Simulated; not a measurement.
# VSi2P4 monolayer in a perpendicular field, part 2 of 4

Aim: how the VSi2P4 monolayer screens a field along its normal, and what the field does to its bands. A positive field points along +c.

Plane-wave DFT, RPBE+U-D3(BJ), built-in PAW.

So far. Step 2 (Relaxation): The lattice constant a goes from 3.480 to 3.280 Å.

### Step 3. Single point, field 0

A sawtooth potential applies the field, turning back in the middle of the vacuum. With the dipole correction the typed value is the field outside the slab. The induced dipole is small, so the SCF threshold is tight.

The cell differs from the one that the last finished run ended in (c 40.264 → 27.258 Å).

Input file input.yaml:

```yaml
crystal:
  lattice:
    - [3.2796639514, 0.0, 0.0]
    - [-1.6398319757, 2.8402722978, 0.0]
    - [0.0, 0.0, 27.2577016229]
  atoms:
    - { symbol: P, position: [0.0, 0.0, 0.3301819106] }
    - { symbol: Si, position: [0.3333333333, 0.6666666667, 0.370003839], spin: 0.01 }
    - { symbol: P, position: [0.3333333333, 0.6666666667, 0.4499694411], spin: -0.08 }
    - { symbol: V, position: [0.0, 0.0, 0.5], spin: 0.94 }
    - { symbol: P, position: [0.3333333333, 0.6666666667, 0.5500305589], spin: -0.08 }
    - { symbol: Si, position: [0.3333333333, 0.6666666667, 0.629996161], spin: 0.01 }
    - { symbol: P, position: [0.0, 0.0, 0.6698180894] }
magnetization:
  spin_polarized: true
kpoints:
  mp_grid: { grid: [18, 18, 1] }
  band_path:
    path: [[0, 0, 0], [0.5, 0, 0], [0.33333333, 0.33333333, 0], [0, 0, 0]]
    npoints: 16
hamiltonian:
  xc: rpbe
  dispersion: d3bj
  hubbard: { sites: [{ species: V, l: d, u_eff: 3.0 }] }
scf:
  occupations: { method: fermi_dirac, width: 0.05 }
  convergence: { dr2_threshold: 1.0e-10 }
efield:
  axis: 3
  dipole_correction: true
  ramp_position: 0.97
  ramp_width: 0.06
  amplitude: 0
output:
  dos: { projected: true, e_range: [-6, 5] }
  bader: true
  write_potential: true
  write_density: true
  volumetric_format: npy
  elf: true
```

Launch:

```bash
$ dft run input.yaml --threads 4 --pin off --max-ram 6144MiB --backend cpu --events-out ev --progress --plain --runs-dir out
```

Numbers of over 12 decimals in the logs are rounded to 6 here.

The log of the run:

```text
[...]
Crystal: 7 atoms, lattice volume = 253.909 Å³
Basis set: ecut = 420 eV, 5059 PW (Γ)
Bands: 29, of which v1, the nominal top of the filled ones, is band 21 counted from 1 (20 counted from 0)
Symmetry: 6 space group operations
k-points: 37 of 324 (time reversal used)
[...]
Starting moments: Σ|m| = 1.12 μB on 5 of 7 sites
[...]
SCF iter   1: F=—  HF=-7240.920548 eV  |F-HF|=—  |Δ(HF+E_count)|=         —  Δρ=1.94e-2 (↑1.94e-2 ↓1.84e-2)  dr2=6.20e0  dr2_m=3.68e-2  M=0.824 μB ∫|m|=1.122 μB  β_m=1.00  ethr=3.10e-3  p=0.000 e·Å  D=2.25e-14 V/Å  ΔV_dip=-0.00 eV  dr2_dipole=2.10e-8  V_vac-E_F(+/−)=7.54/7.54 eV  ⟨swp⟩=12.6  Hψ=15880  notcnv=0  defer=2
efield: sawtooth ramp at fractional position 0.9700 (set: `efield.ramp_position`, or a place that a band, a saddle search or an elastic batch's reference lends), width 0.0600; the density the first Hamiltonian is built on has a dipole p = 0.000 e·Å; the dipole correction subtracts the counter field D = 2.25e-14 V/Å, which shifts the + side's vacuum level by -0.00 eV against the − side's; the planar-averaged density in the ramp window peaks in size at 4.5e-7 e/Å³
[...]
SCF iter   2: F=—  HF=-7240.570729 eV  |F-HF|=—  |Δ(HF+E_count)|=   3.50e-1  Δρ=1.37e-2 (↑1.37e-2 ↓1.32e-2)  dr2=5.16e0  dr2_m=1.07e-2  M=0.890 μB ∫|m|=1.284 μB  β_m=1.00  ethr=3.10e-3  p=-0.000 e·Å  D=-3.31e-8 V/Å  ΔV_dip=0.00 eV  dr2_dipole=1.18e-10  V_vac-E_F(+/−)=7.49/7.49 eV  ⟨swp⟩=2.2  Hψ=3653  notcnv=0  defer=172  κ⁻¹=1.0e0(r=1)
[...]
SCF iter   9: F=—  HF=-7239.979341 eV  |F-HF|=—  |Δ(HF+E_count)|=   8.54e-3  Δρ=6.02e-4 (↑6.02e-4 ↓5.01e-4)  dr2=2.34e-2  dr2_m=2.28e-5  M=0.998 μB ∫|m|=1.469 μB  β_m=1.20  ethr=8.01e-6  p=-0.009 e·Å  D=-6.60e-3 V/Å  ΔV_dip=0.18 eV  dr2_dipole=7.84e-3  V_vac-E_F(+/−)=5.19/5.01 eV  ⟨swp⟩=2.3  Hψ=3330  notcnv=0  defer=179  κ⁻¹=1.0e0(r=1)
density mixer auto → broyden: gapped, with few screened modes (density of states about μ 0.35 of a free-electron gas's, 16 screened modes)
SCF iter  10: F=—  HF=-7239.979105 eV  |F-HF|=—  |Δ(HF+E_count)|=   2.36e-4  Δρ=3.56e-4 (↑3.56e-4 ↓2.60e-4)  dr2=6.31e-3  dr2_m=2.92e-5  M=0.999 μB ∫|m|=1.475 μB  β_m=1.20  ethr=8.01e-6  p=0.005 e·Å  D=3.88e-3 V/Å  ΔV_dip=-0.11 eV  dr2_dipole=2.83e-3  V_vac-E_F(+/−)=5.11/5.21 eV  ⟨swp⟩=2.5  Hψ=3291  notcnv=0  defer=166  κ⁻¹=1.8e-2(r=2)
[...]
SCF iter  32: F=-7239.986386 eV  HF=-7239.986386 eV  |F-HF|=4.27e-11  |Δ(HF+E_count)|=  8.37e-11  Δρ=6.05e-8 (↑6.05e-8 ↓3.47e-8)  dr2=1.79e-11  dr2_m=8.32e-13  M=1.002 μB ∫|m|=1.497 μB  ethr=1.00e-12  p=-0.000 e·Å  D=-9.80e-8 V/Å  ΔV_dip=0.00 eV  dr2_dipole=1.72e-12  V_vac-E_F(+/−)=5.14/5.14 eV  ⟨swp⟩=2.0  Hψ=3922  notcnv=0
SCF 1 converged in 32 iterations: F = -7239.986386 eV  dr2 = 1.79e-11
[...]
this state was not tested for a lower state beside it, because the mixer in use, unlike msr1, does not test its closes by its own steps (another_mixer; see scf.mixing.algorithm and scf.lower_state_search)
NSCF: frozen V_eff on 49 k-points
efield: sawtooth ramp at fractional position 0.9700 (kept from the solve that this one continues, or follows in the run), width 0.0600; the density the first Hamiltonian is built on has a dipole p = -0.000 e·Å; the dipole correction subtracts the counter field D = -9.80e-8 V/Å, which shifts the + side's vacuum level by +0.00 eV against the − side's; the planar-averaged density in the ramp window peaks in size at 9.1e-7 e/Å³
SCF converged after 32 iterations
Magnetization: 1.0023 μB (21.0012 up, 19.9988 down)
Absolute magnetization: 1.4983 μB (∫|ρ↑−ρ↓|, with the PAW one-centre terms)
[...]
Per-site moments (μB) at R_I (Å): [(-0.00205971, 0.900310), (0.0084041, 0.899117), (-0.074830, 0.899117), (0.940263, 0.962560), (-0.074830, 0.899117), (0.00840411, 0.899117), (-0.0020597, 0.900310)]
Free energy (F): -7239.986386 eV
[...]
Internal energy: -7239.985269 eV  (E = F + TS)
E sigma→0 (E₀):  -7239.985827 eV
Entropy (-TS):   -0.001118 eV (-0.160 meV/atom)
Fermi energy:    1.349493 eV
Dipole field:    D = 0.000001 V/Å  (p = 0.000002 e·Å, saw-weighted, corrected)
Work function:   Φ+ = 5.1409 eV   Φ− = 5.1410 eV
Levels:          The Fermi level and band energies are counted from a zero that moves with the ramp; work functions are not
[...]
--- Band table (eV; the first three rows and the last of 74) ---
  k-point 0 ↑: bands = [... 17 lower, 1.1229, 1.1229, 1.1661, 1.1661, 4.3520, 4.3520, 4.5487, 4.5487, ... 4 higher]
  k-point 1 ↑: bands = [... 17 lower, 0.8092, 0.8616, 1.0052, 1.0562, 4.1827, 4.3298, 4.4189, 4.5298, ... 4 higher]
  k-point 2 ↑: bands = [... 17 lower, 0.5276, 0.6055, 0.7102, 0.7858, 3.8192, 3.8560, 4.3971, 4.5639, ... 4 higher]
  k-point 36 ↓: bands = [... 17 lower, -1.6296, -0.3117, 0.2581, 2.5587, 2.6879, 3.6283, 3.7021, 4.3294, ... 4 higher]
Occupation matrices written to <dir>
--- Bader charges: 7 sites ---
  site symbol  charge [e]  shift [e]    m [muB]
     0      P     -1.6044     0.0205    -0.0013
     1     Si      2.1818     0.0264     0.0095
     2      P     -1.1844     0.0077    -0.0497
     3      V      1.2142     0.0034     1.0854
     4      P     -1.1844     0.0077    -0.0497
     5     Si      2.1818     0.0264     0.0095
     6      P     -1.6044     0.0205    -0.0013
  estimated error of the sums over rays = 5.7e-4 e
```

The job ended after 2.8 min (4 threads of Arm Neoverse N1, shared host; peak memory 1 GiB).

In the SCF lines HF is the Harris–Foulkes energy and dr2 the Hartree energy of the density residual, in eV; the loop may stop once dr2 is under the threshold and the program's other checks hold. Hψ counts applications of the Hamiltonian.

Numbers from this step:

- energy at zero smearing: -7239.9858 eV
- total moment: 1.002 μB
- site moments: -0.002060, 0.008404, -0.07483, 0.9403, -0.07483, 0.008404, -0.002060 μB
- dipole along the normal: 2.06e-6 e·Å
- gap along the path: 0.1259 eV
- ionisation energy, upper face: 5.206 eV
- electron affinity, upper face: 5.080 eV
- gap, the smaller of path and mesh: 0.1259 eV

Running mean over a fixed 2.7 Å (it still follows the layers) of the planar mean; the ramp of the sawtooth is left out. The electron's electrostatic potential energy less the Fermi level by z:

```
z (Å)  electron's electrostatic potential energy less the Fermi level (eV)
    4                                                                 5.14
    5                                                                 5.14
    6                                                                 5.09
    7                                                                 4.22
    8                                                                -1.28
    9                                                                -7.42
   10                                                                -8.44
   11                                                                -6.38
   12                                                                -5.83
   13                                                                -8.77
   14                                                                -9.04
   15                                                                -6.45
   16                                                                -6.25
   17                                                                -7.53
   18                                                                -8.54
   19                                                                -2.91
   20                                                                 3.29
   21                                                                 5.04
   22                                                                 5.14
   23                                                                 5.14
   24                                                                 5.14
```

The density of states has structure finer than the step of the table below, so its rows give means over 0.25 eV, whole bins alone (the curve runs from -6 to 2.05 eV). Peaks (eV: height): total -5.420: 7.26, -4.430: 5.40, -3.020: 6.33, -2.200: 6.36, -1.750: 9.89, -1.590: 10.6, 1.170: 5.31; up -5.420: 4.49, -2.200: 3.44, -1.970: 4.12, -1.750: 6.40, -1.590: 6.81, -0.680: 3.44, 1.140: 4.06; down -5.340: 3.47, -3.960: 3.65, -3.020: 3.54, -1.730: 3.73, -1.560: 5.38, -1.230: 3.62, 1.280: 3.34.

The density of states by energy, zero at the Fermi level of the run, which the smearing sets inside the gap; means over each step; values in states/eV a cell:

```
energy (eV)   total       up    down
      -5.75    1.19    0.805   0.381
      -5.50    4.25     2.54    1.70
      -5.25    4.50     1.93    2.57
      -5.00    2.49     1.24    1.25
      -4.75    2.30     1.17    1.14
      -4.50    4.00     2.11    1.89
      -4.25    2.74     1.17    1.57
      -4.00    2.99     1.52    1.47
      -3.75    2.45     1.22    1.23
      -3.50    2.97     1.83    1.14
      -3.25    4.08     1.89    2.19
      -3.00    4.72     2.40    2.32
      -2.75    4.27     2.16    2.11
      -2.50    5.12     2.79    2.33
      -2.25    5.50     2.66    2.84
      -2.00    4.39     2.83    1.56
      -1.75    6.60     3.97    2.64
      -1.50    7.40     3.62    3.78
      -1.25    4.57     1.84    2.74
      -1.00    4.08     2.45    1.62
      -0.75    3.88     2.19    1.69
      -0.50    1.68    0.818   0.860
      -0.25   0.564    0.254   0.310
       0.00  0.0332  0.00959  0.0236
       0.25   0.499    0.177   0.322
       0.50   0.934    0.342   0.592
       0.75    1.48    0.596   0.885
       1.00    3.21     1.93    1.28
       1.25    3.27     2.17    1.09
       1.50    1.43     1.16   0.276
       1.75    1.64     1.16   0.477
```

Projected DOS per atom over height of the atomic layer and energy from the Fermi level. Layers: P Si P V P Si P from below.

Ten even steps from '_' (0.01 states/eV) to '@' (2.06 states/eV), each cell a mean:
```
......==......
______::______
____..@@..____
______**______
______::______
______________
______..______
..__::++::__..
..__--##--__..
==..==##==..==
++..==##==..++
==..::==::..==
++::--::--::++
--::--::--::--
::::--::--::::
::..........::
....::..::....
::..--::--..::
....::..::....
::..--..--..::
::::--..--::::
______________
```
Columns: height of the atomic layer (Å) from 9 to 18.3 (not evenly spaced); rows upwards: energy from the Fermi level (eV) from -5.96 to 2.05.

Projected DOS per atom, spin up over height of the atomic layer and energy from the Fermi level. Layers: P Si P V P Si P from below.

Values in states/eV, 22 rows by 7 columns, each cell a mean:
```
0.18 0.18 0.19 0.46 0.19 0.18 0.18
0.08 0.06 0.15 0.48 0.15 0.06 0.08
0.13 0.10 0.20 1.37 0.20 0.10 0.13
0.01 0.01 0.04 0.62 0.04 0.01 0.01
0.00 0.00 0.01 0.26 0.01 0.00 0.00
0.00 0.00 0.00 0.05 0.00 0.00 0.00
0.06 0.03 0.01 0.15 0.01 0.03 0.06
0.15 0.06 0.19 0.80 0.19 0.06 0.15
0.23 0.09 0.25 1.10 0.25 0.09 0.23
0.45 0.12 0.34 0.80 0.34 0.12 0.45
0.68 0.15 0.53 1.16 0.53 0.15 0.68
0.42 0.18 0.32 0.67 0.32 0.18 0.42
0.53 0.23 0.32 0.43 0.32 0.23 0.53
0.39 0.21 0.36 0.34 0.36 0.21 0.39
0.26 0.21 0.31 0.28 0.31 0.21 0.26
0.26 0.16 0.20 0.28 0.20 0.16 0.26
0.20 0.15 0.23 0.25 0.23 0.15 0.20
0.22 0.19 0.28 0.25 0.28 0.19 0.22
0.15 0.14 0.31 0.21 0.31 0.14 0.15
0.20 0.20 0.32 0.16 0.32 0.20 0.20
0.29 0.29 0.42 0.20 0.42 0.29 0.29
0.09 0.09 0.07 0.04 0.07 0.09 0.09
```
Columns: height of the atomic layer (Å) from 9 to 18.3 (not evenly spaced); rows upwards: energy from the Fermi level (eV) from -5.96 to 2.05.

Projected DOS per atom, spin down over height of the atomic layer and energy from the Fermi level. Layers: P Si P V P Si P from below.

Values in states/eV, 22 rows by 7 columns, each cell a mean:
```
0.15 0.19 0.05 0.42 0.05 0.19 0.15
0.04 0.04 0.01 0.09 0.01 0.04 0.04
0.05 0.06 0.02 0.69 0.02 0.06 0.05
0.04 0.05 0.04 0.71 0.04 0.05 0.04
0.03 0.03 0.03 0.32 0.03 0.03 0.03
0.01 0.01 0.00 0.05 0.00 0.01 0.01
0.07 0.02 0.04 0.11 0.04 0.02 0.07
0.14 0.05 0.32 0.39 0.32 0.05 0.14
0.18 0.06 0.42 0.44 0.42 0.06 0.18
0.59 0.12 0.65 0.72 0.65 0.12 0.59
0.51 0.14 0.38 0.37 0.38 0.14 0.51
0.53 0.19 0.29 0.24 0.29 0.19 0.53
0.51 0.23 0.33 0.19 0.33 0.23 0.51
0.36 0.22 0.38 0.18 0.38 0.22 0.36
0.34 0.22 0.37 0.24 0.37 0.22 0.34
0.19 0.14 0.16 0.09 0.16 0.14 0.19
0.20 0.14 0.25 0.16 0.25 0.14 0.20
0.25 0.21 0.36 0.20 0.36 0.21 0.25
0.14 0.15 0.30 0.13 0.30 0.15 0.14
0.22 0.21 0.32 0.11 0.32 0.21 0.22
0.29 0.30 0.39 0.11 0.39 0.30 0.29
0.07 0.06 0.01 0.01 0.01 0.06 0.07
```
Columns: height of the atomic layer (Å) from 9 to 18.3 (not evenly spaced); rows upwards: energy from the Fermi level (eV) from -5.96 to 2.05.

Deep bands are left out, so band numbers here count from the lowest band kept and differ from the log's. The electronic bands at the labelled points (eV, zero at the Fermi level of the run, which the smearing sets inside the gap; # counts the bands kept):

```
  point  up #10  up #12  up #13  up #14  down #9  down #11  down #12  down #13
      Γ   -0.23   -0.18   -0.18    3.00    -0.20     -0.07     -0.07      1.19
halfway   -1.42   -1.33   -1.11    1.43    -1.68     -1.02     -0.73      0.92
      M   -1.95   -1.58   -0.63    0.93    -2.13     -1.64     -0.42      0.12
halfway   -2.55   -1.41   -0.62    0.60    -2.46     -1.71     -1.33      0.76
      K   -3.13   -1.10   -0.17    0.06    -3.15     -1.66     -1.09      1.21
halfway   -1.81   -1.32   -1.05    1.50    -2.13     -1.19     -1.17      0.97
      Γ   -0.23   -0.18   -0.18    3.00    -0.20     -0.07     -0.07      1.19
```

Spin density in the ca plane at fractional y = 0.667, with atoms of Si and P within 0.2 Å of it.

Ten even steps from '0' (-0.028 e/Å³) to '9' (0.093 e/Å³), each cell a mean:
```
22222222222222222222223695322222222222222222
22222222222222222222223696322222222222222222
22222222222222222211123575211122222222222222
22222222222222222210001343100012222222222222
22222222222222222221000232000122222222222222
22222222222222223322110121011223322222222222
22222222222222223321100121001123322222222222
22222222222222222210001342100012222222222222
22222222222222222211112464211112222222222222
```
Columns run along c (16.0 Å, from fractional 0.18 to 0.77 of the cell), rows up along a (3.3 Å). Atoms in or near the plane, at fractional coordinates: Si at (0.37, 0.33), P at (0.45, 0.33), P at (0.55, 0.33), Si at (0.63, 0.33).

Valence density in the ca plane at fractional y = 0.667, with atoms of Si and P within 0.2 Å of it. It is the smooth field of the valence electrons, not physical close to the nuclei.

Ten even steps from '0' (0.00 e/Å³) to '9' (0.84 e/Å³), each cell a mean:
```
00000000013454321111223343322111123454310000
00000000023554311001222343222100123454310000
00000000013455421112343333443211124554210000
00000000012355433345676434676533335553110000
00000000001244334677577535875776433442100000
00000000001232125896137535732798511332100000
00000000001243225797357535853787522342100000
00000000001355434456787434787654434543100000
00000000012455432223554333555322234554210000
```
Columns run along c (16.0 Å, from fractional 0.18 to 0.77 of the cell), rows up along a (3.3 Å). Atoms in or near the plane, at fractional coordinates: Si at (0.37, 0.33), P at (0.45, 0.33), P at (0.55, 0.33), Si at (0.63, 0.33).

ELF of down spins in the ca plane at fractional y = 0.667, with atoms of Si and P within 0.2 Å of it. It is the smooth field of the valence electrons, not physical close to the nuclei.

Ten even steps from '0' (0.00) to '9' (0.92), each cell a mean:
```
00000000000000014678777642112453101244311136
00000000000000024788776641001332000133210135
00000000000000012567778763235675201477532357
00000000000000000234678755677898524898776557
00000000000000000001355436997347635763589733
00000000000000000000232236995004645610399833
00000000000000000001243326996116635630499833
00000000000000000123567645787688635887788645
00000000000000002356788864456897312688754457
```
Columns run along c (16.0 Å, from fractional 0.06 to 0.64 of the cell), rows up along a (3.3 Å). Atoms in or near the plane, at fractional coordinates: Si at (0.37, 0.33), P at (0.45, 0.33), P at (0.55, 0.33), Si at (0.63, 0.33).

The gap is 0.13 eV, with the valence edge 5.21 eV and the conduction edge 5.08 eV under the upper vacuum level.

### Step 4. Single point, field 0.05 V/Å

Edit input.yaml of step 3 so:

```diff
@@ -32,6 +32,4 @@
   ramp_width: 0.06
-  amplitude: 0
+  amplitude: 0.05
 output:
-  dos: { projected: true, e_range: [-6, 5] }
-  bader: true
   write_potential: true
@@ -39,2 +37 @@
   volumetric_format: npy
-  elf: true
```

The log of the run:

```text
[...]
Crystal: 7 atoms, lattice volume = 253.909 Å³
Basis set: ecut = 420 eV, 5059 PW (Γ)
Bands: 29, of which v1, the nominal top of the filled ones, is band 21 counted from 1 (20 counted from 0)
Symmetry: 6 space group operations
k-points: 37 of 324 (time reversal used)
[...]
Starting moments: Σ|m| = 1.12 μB on 5 of 7 sites
[...]
k-point 1 ↑: bands = [... 17 lower, 0.8076, 0.8632, 1.0030, 1.0582, 4.1823, 4.3299, 4.4187, 4.5298, ... 4 higher]
  k-point 2 ↑: bands = [... 17 lower, 0.5273, 0.6057, 0.7088, 0.7871, 3.8181, 3.8568, 4.3970, 4.5639, ... 4 higher]
  k-point 36 ↓: bands = [... 17 lower, -1.6296, -0.3120, 0.2582, 2.5584, 2.6881, 3.6282, 3.7021, 4.3293, ... 4 higher]
Occupation matrices written to <dir>
[key lines of the parts left out:]
SCF converged after 33 iterations
Magnetization: 1.0023 μB (21.0012 up, 19.9988 down)
Free energy (F): -7239.987109 eV
Fermi energy:    1.349644 eV
Dipole field:    D = 0.020603 V/Å  (p = 0.028910 e·Å, saw-weighted, corrected)
```

Elapsed: 2.1 min, on 4 threads; peak memory 1.1 GiB; 6 min of CPU time.

The dipole is 0.0289 e·Å, and the gap 0.125 eV.

### Step 5. Atoms held, field -0.05 V/Å

Edit input.yaml of step 4 so:

```diff
@@ -32,3 +32,3 @@
   ramp_width: 0.06
-  amplitude: 0.05
+  amplitude: -0.05
 output:
```

The log of the run:

```text
[...]
Crystal: 7 atoms, lattice volume = 253.909 Å³
Basis set: ecut = 420 eV, 5059 PW (Γ)
Bands: 29, of which v1, the nominal top of the filled ones, is band 21 counted from 1 (20 counted from 0)
Symmetry: 6 space group operations
k-points: 37 of 324 (time reversal used)
[...]
Starting moments: Σ|m| = 1.12 μB on 5 of 7 sites
[...]
k-point 1 ↑: bands = [... 17 lower, 0.8076, 0.8632, 1.0030, 1.0582, 4.1823, 4.3299, 4.4187, 4.5298, ... 4 higher]
  k-point 2 ↑: bands = [... 17 lower, 0.5273, 0.6057, 0.7088, 0.7871, 3.8181, 3.8568, 4.3970, 4.5639, ... 4 higher]
  k-point 36 ↓: bands = [... 17 lower, -1.6296, -0.3120, 0.2582, 2.5584, 2.6881, 3.6282, 3.7021, 4.3293, ... 4 higher]
Occupation matrices written to <dir>
[key lines of the parts left out:]
SCF converged after 32 iterations
Magnetization: 1.0023 μB (21.0012 up, 19.9988 down)
Free energy (F): -7239.987109 eV
Fermi energy:    1.349645 eV
Dipole field:    D = -0.020603 V/Å  (p = -0.028910 e·Å, saw-weighted, corrected)
```

Wall time 1.8 min (4 threads); peak memory 1.1 GiB.

The dipole is -0.0289 e·Å, and the gap 0.125 eV.

(Continued in part 3 of 4.)

[Logs are printed without paths, hosts, clocks, repeated set-up lines and the standing remarks that a program may print on its own settings, such as how far it seeks lower states.]

[Hosts, paths, dates, database ids (printed as entryN), source tags and the programs' standing remarks are cut or masked in the printed files.]

[Maps of the electrostatic potential energy from the program leave out the sawtooth potential of an applied field or a dipole correction, so their vacuum need not be flat; planar profiles and work functions include it.]
